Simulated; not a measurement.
# H on graphene in every 18 sites: bands and core levels

Aim: core-level components, unfolded bands and work function of H on graphene in every 18 sites.

Main program and level: unnamed code; DFT, r2SCAN, plane-wave PAW, default files, scalar-relativistic.

This is a report of a sequence of runs, with most program output left out.

### Step 1. The structure

The cell holds 2 atoms: 2 C. Cell: a = 2.467 Å, b = 2.467 Å, c = 16.000 Å, α = 90.0°, β = 90.0°, γ = 120.0°. It derives from C. Vacuum lies along c.

### Step 2. The plain sheet

The plain sheet, as typed and not relaxed, is the reference.

input.yaml

```yaml
crystal:
  lattice:
    - [2.467, 0.0, 0.0]
    - [-1.2335, 2.1364846711, 0.0]
    - [0.0, 0.0, 16.0]
  atoms:
    - { symbol: C, position: [0.3333333333, 0.6666666667, 0.5] }
    - { symbol: C, position: [0.6666666667, 0.3333333333, 0.5] }
kpoints:
  mp_grid: { grid: [30, 30, 1] }
  band_path:
    path:
      - [0.3333333333333, 0.3333333333333, 0.0]
      - [0.0, 0.0, 0.0]
      - [0.5, 0.0, 0.0]
      - [0.3333333333333, 0.3333333333333, 0.0]
    npoints: 20
scf:
  occupations: { method: fermi_dirac, width: 0.03 }
  n_extra_bands: 8
hamiltonian:
  xc: r2scan
  pseudopotentials: { kind: paw }
output:
  forces: true
  write_potential: true
  volumetric_format: []
  efg: { contact_densities: true }
  dos:
    projected: true
    de: 0.05
    e_range: [-30, 12]
    method: { smearing: { sigma: 0.1, scheme: gaussian } }
  fatbands: true
```

On the command line:

```bash
dft run input.yaml --threads 8 --pin off --max-ram 12288MiB --backend cpu --events-out ev --progress --plain --runs-dir out
```

It took 4.3 s on 8 threads of Arm Neoverse N1, shared host; peak memory 0.61 GiB.

This step gave:

- free energy: -503.2995 eV
- energy at zero smearing: -503.2994 eV
- Fermi energy: -1.931 eV
- symmetry operations: 24
- zero of energy: Fermi level
- share of occupied states in no projected shell: 0.006 of the occupied states in the window
- DOS at the Fermi level: 0.0423 states/eV/cell
- work function, upper face: 4.297 eV
- work function, lower face: 4.297 eV

The electronic bands at the labelled points (eV, zero at the Fermi level; # counts the bands kept):

| point | #1 | #2 | #3 | #4 | #5 | #6 |
| --- | --- | --- | --- | --- | --- | --- |
| K | -13.50 | -11.09 | 0.00 | 0.00 | 11.10 | 13.50 |
| halfway | -8.33 | -6.81 | -5.64 | 6.35 | 6.82 | 7.19 |
| Γ | -8.06 | -3.27 | -3.27 | 3.65 | 4.49 | 4.76 |
| halfway | -7.95 | -6.24 | -5.39 | 5.67 | 6.51 | 6.81 |
| M | -14.03 | -6.83 | -2.51 | 1.80 | 7.62 | 11.65 |
| halfway | -13.63 | -8.74 | -1.88 | 1.55 | 10.33 | 12.15 |
| K | -13.50 | -11.09 | 0.00 | 0.00 | 11.10 | 13.50 |

From the Fermi level. The planar mean, electrostatic potential by z:

| z (Å) | planar mean, electrostatic potential (eV) |
| --- | --- |
| 0.0 | 4.30 |
| 0.5 | 4.30 |
| 1.0 | 4.30 |
| 1.5 | 4.30 |
| 2.0 | 4.30 |
| 2.5 | 4.30 |
| 3.0 | 4.30 |
| 3.5 | 4.30 |
| 4.0 | 4.30 |
| 4.5 | 4.30 |
| 5.0 | 4.30 |
| 5.5 | 4.29 |
| 6.0 | 4.23 |
| 6.5 | 3.89 |
| 7.0 | 1.87 |
| 7.5 | -9.86 |
| 8.0 | -28.4 |
| 8.5 | -9.86 |
| 9.0 | 1.87 |
| 9.5 | 3.89 |
| 10.0 | 4.23 |
| 10.5 | 4.29 |
| 11.0 | 4.30 |
| 11.5 | 4.30 |
| 12.0 | 4.30 |
| 12.5 | 4.30 |
| 13.0 | 4.30 |
| 13.5 | 4.30 |
| 14.0 | 4.30 |
| 14.5 | 4.30 |
| 15.0 | 4.30 |
| 15.5 | 4.30 |

Recipe: projected DOS times atomic cross section and asymmetry factor (unpolarised light, 60° from the beam), occupied states only, Fermi edge at 300 K, a Lorentzian width of 0.05 eV growing by 0.08 eV per eV of binding energy, and a resolution of 0.1 eV. Each atom is damped by exp[−depth/(λ cos θ)], θ = 0° from the normal, λ from the universal curve. Curves are cut 10 eV under the photon energy, above any shell that the free atom's threshold puts out of reach, or at the lower edge of the window: 11.2 eV at 21.2 eV, 22.5 eV at 60 eV, 22.5 eV at 1486.7 eV, 22.5 eV at 5414.7 eV and 22.5 eV at 8047.8 eV. Matrix elements of the solid and inelastic losses aren't modelled, nor non-dipole terms, which matter above 3 keV.

Share of each shell in the spectrum's area (%), by photon energy:

| shell | 21.2 eV | 60 eV | 1486.7 eV | 5414.7 eV | 8047.8 eV |
| --- | --- | --- | --- | --- | --- |
| C 2s | 1.3 | 26.2 | 91.3 | 97.5 | 98.3 |
| C 2p | 98.7 | 73.8 | 8.7 | 2.5 | 1.7 |

The DOS is smeared over a finite mesh, so a small value at the Fermi level depends on both. At the Fermi level the DOS is 0.04 states/eV a cell, a small value.

### Step 3. Relaxing the atoms

System of this step: HC18. The cell holds 19 atoms: 1 H and 18 C. Its edges and angles: a = 7.401 Å, b = 7.401 Å, c = 15.432 Å, α = 90.0°, β = 90.0°, γ = 120.0°. It derives from C. How the cell was made: modified sheet; group set above the sheet; group: H. Vacuum lies along c.

Levels and vacuum steps follow bond lengths, so the atoms are relaxed first. A dipole correction cancels the field between unlike faces.

input.yaml

```yaml
crystal:
  lattice:
    - [7.401, 0.0, 0.0]
    - [-3.7005, 6.4094540134, 0.0]
    - [0.0, 0.0, 15.4320306778]
  atoms:
    - { symbol: H, position: [0.445377302, 0.557367284, 0.546397999], spin: 0.3 }
    - { symbol: C, position: [0.44568362, 0.556750384, 0.473649535], spin: 0.3 }
    - { symbol: C, position: [0.109585647, 0.221813333, 0.457277912], spin: 0.3 }
    - { symbol: C, position: [0.445209886, 0.222773083, 0.45719228], spin: 0.3 }
    - { symbol: C, position: [0.446768584, 0.884405717, 0.456731721], spin: 0.3 }
    - { symbol: C, position: [0.224428132, 0.77819602, 0.456639434] }
    - { symbol: C, position: [0.556018673, 0.446194889, 0.456487909], spin: 0.3 }
    - { symbol: C, position: [0.778641679, 0.88460708, 0.45565777], spin: 0.3 }
    - { symbol: C, position: [0.110526366, 0.551714205, 0.455655707], spin: 0.3 }
    - { symbol: C, position: [0.776860647, 0.556445309, 0.455553787], spin: 0.3 }
    - { symbol: C, position: [0.887426377, 0.110554301, 0.45553264] }
    - { symbol: C, position: [0.892467612, 0.443259311, 0.455380123] }
    - { symbol: C, position: [0.888703076, 0.775547305, 0.455302458] }
    - { symbol: C, position: [0.776078658, 0.220161251, 0.455022853] }
    - { symbol: C, position: [0.556353013, 0.108817964, 0.454885304] }
    - { symbol: C, position: [0.55340669, 0.776356759, 0.454885277], spin: 0.3 }
    - { symbol: C, position: [0.221771572, 0.444936311, 0.454218049], spin: 0.3 }
    - { symbol: C, position: [0.110021425, 0.88923673, 0.454097599] }
    - { symbol: C, position: [0.221322129, 0.112926879, 0.453602001] }
magnetization:
  spin_polarized: true
kpoints:
  mp_grid: { grid: [6, 6, 1] }
scf:
  occupations: { method: fermi_dirac, width: 0.03 }
  n_extra_bands: 15
hamiltonian:
  xc: r2scan
  pseudopotentials: { kind: paw }
output:
  forces: true
  write_potential: true
  volumetric_format: []
efield:
  axis: 3
  dipole_correction: true
relax:
  f_tol: 0.03
  max_steps: 45
```

Run time: 11 min. Hardware: 8 threads; peak memory 4.3 GiB.

Step by step:

| step | energy less that of the first step (eV) | largest force component (eV/Å) |
| --- | --- | --- |
| 1 | 0.0000 | 2.4601 |
| 2 | -0.3979 | 1.0594 |
| 3 | -0.4743 | 0.2221 |
| 4 | -0.4768 | 0.0775 |
| 5 | -0.4770 | 0.0286 |

The atoms that moved most (Å):

| atom | dx | dy | dz | length |
| --- | --- | --- | --- | --- |
| C2 | -0.001 | -0.012 | 0.104 | 0.104 |
| H1 | 0.003 | -0.014 | 0.100 | 0.101 |
| C14 | 0.008 | 0.009 | -0.070 | 0.071 |
| C12 | -0.027 | -0.001 | -0.065 | 0.070 |
| C17 | -0.021 | -0.025 | 0.062 | 0.070 |
| C11 | 0.009 | 0.001 | -0.068 | 0.069 |
| C16 | 0.014 | 0.038 | 0.050 | 0.065 |
| C15 | -0.007 | 0.012 | -0.058 | 0.059 |

This step gave:

| Property | Result |
| --- | --- |
| free energy | -4544.1977 eV |
| Fermi energy | -1.659 eV |
| gap by band count | 0.6017 eV |
| magnetization | 1.000 μB |
| absolute magnetization | 2.694 μB |
| symmetry operations | 1 |
| work function, upper face | 3.931 eV |
| work function, lower face | 4.323 eV |

The relaxation ends 25 meV an atom lower, with a largest force component of 0.029 eV/Å.

(Part 1 of 3 ends here.)

[Logs are printed without paths, hosts, clocks, repeated set-up lines and the standing remarks that a program may print on its own settings, such as how far it seeks lower states.]

[Hosts, paths, dates, database ids (printed as entryN), source tags and the programs' standing remarks are cut or masked in the printed files.]

[Maps of the electrostatic potential energy from the program leave out the sawtooth potential of an applied field or a dipole correction, so their vacuum need not be flat; work functions include it.]
